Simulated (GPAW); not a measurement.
Entries from a set of simulations; values are calculated unless marked as measured.

```xyz
8
Lattice="6.564 0.000 0.000 -3.282 5.684 0.000 0.000 0.000 16.925" Properties=species:S:1:pos:R:3 subject="InCl3 monolayer: simulated STM images" method="GPAW, PAW setups; slab in vacuum (and 1 further level or step)" program="GPAW 26.7.0" settings_of_one_run="mode pw, cutoff 400 eV, PBE, k mesh (6, 6), fermi-dirac smearing, smearing width 0.05 eV, nbands 160, dipole on, probe 4.8 Å, height 3.5 Å, vac 7 Å, STM (-2, -1, 1.5) V" cost="3 runs, 54 min in all on 1 thread of Arm Neoverse V1, shared host (the runs of this entry)" notes="The images are of Tersoff-Hamann type: an s-wave tip, no tip-sample forces, heights closer than in a microscope. The layer’s cell and atoms come from the relaxation; spin-orbit coupling and temperature are left out." work_function_upper_and_lower_face_fermi_level_placed_in_the_gap_by_the_smearing="6.224 and 6.231 eV" ionisation_energy_from_the_upper_face_highest_filled_level_on_the_mesh="8.22 eV" electron_affinity_from_the_upper_face_lowest_empty_kohn_sham_level_on_the_mesh="4.42 eV" dipole_along_the_normal="0.00149 e Å" corrugation_at_minus_2_v="1.46 Å"
Cl    4.186    0.000    7.000
Cl   -2.093    3.625    7.000
Cl    1.189    2.059    7.000
In    0.000    3.789    8.462
In    3.282    1.895    8.462
Cl    2.377    0.000    9.925
Cl   -1.189    2.059    9.925
Cl    2.093    3.625    9.925
```

[Logs are printed without paths, hosts, clocks, repeated set-up lines and the standing remarks that a program may print on its own settings, such as how far it seeks lower states.]

[Hosts, paths, dates, database ids (printed as entryN), source tags and the programs' standing remarks are cut or masked in the printed files.]
